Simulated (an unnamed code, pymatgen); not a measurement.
**Indexing a powder pattern**

The list is the powder pattern of one crystalline phase, taken with Co Kα (mean) X-rays, λ = 1.79026 Å. It contains Mo and Cr.

The pattern is calculated, not measured: kinematic powder X-ray diffraction, neutral independent atoms without anomalous dispersion, Lorentz-polarisation factor of an unpolarised beam without monochromator (pymatgen; no thermal factor). Listed are lines of intensity 1 or more between 5° and 90°.

| 2θ (°) | I |
| --- | --- |
| 30.781 | 64.6 |
| 51.366 | 100.0 |
| 61.087 | 27.3 |
| 75.600 | 15.3 |
| 83.810 | 11.7 |

Find the lattice, the cell and the symmetry.

Take 1/d² = (2 sin θ/λ)² for each line. The values are whole multiples N of one number, 0.029302 Å⁻², so the metric is cubic with N = h² + k² + l².

| 2θ (°) | 1/d² (Å⁻²) | N | hkl | a = d√N (Å) |
| --- | --- | --- | --- | --- |
| 30.781 | 0.08791 | 3 | 111 | 5.8419 |
| 51.366 | 0.23442 | 8 | 220 | 5.8419 |
| 61.087 | 0.32232 | 11 | 311 | 5.8419 |
| 75.600 | 0.46883 | 16 | 400 | 5.8419 |
| 83.810 | 0.55673 | 19 | 331 | 5.8419 |

Cell: a = 5.8419 Å; volume 199.4 Å³.

All indices obey h, k, l all odd or all even, so the lattice is face-centred (F). The space group sets no further condition on zones or rows. Absences alone leave F23, Fm-3, F432, F-43m and Fm-3m; intensities must choose among them. The listed lines don't settle it: they also obey conditions that the true group lacks (for one, 0kl: k+l=4n), since the lines that break them are weak, overlapped or out of range. Groups such as Fd-3, Fd-3m and F4_132, each with conditions of its own, can't be excluded from this list.

The lines alone don't give the cell's content. In the model, 4 formula units of Cr2Mo fill the cell, 16.6 Å³ a site, density 6.66 g/cm³.

Structure used (Cr2Mo, Fm-3m (no. 225)):

```
site  atom    x    y    z
  4a    Mo    0    0    0
  8c    Cr  1/4  1/4  3/4
```

The structure is made up (other elements in a known structure type) and was relaxed with DFT (PBE) in that symmetry; it need not be stable.

What the underlying runs cost (Cr2Mo), all on 4 threads of Arm Neoverse V1, shared host:

| program | run | level | atoms | k-mesh | cutoff | wall time |
| --- | --- | --- | --- | --- | --- | --- |
| pymatgen | X-ray powder pattern | – | – | – | – | 1.8 s |
| unnamed code | cell relaxation | PBE, spin-polarised | 3 | 8×8×8 | 420 eV | 7.5 s |

[Logs are printed without paths, hosts, clocks, repeated set-up lines and the standing remarks that a program may print on its own settings, such as how far it seeks lower states.]

[A formula made up here can match a known compound.]
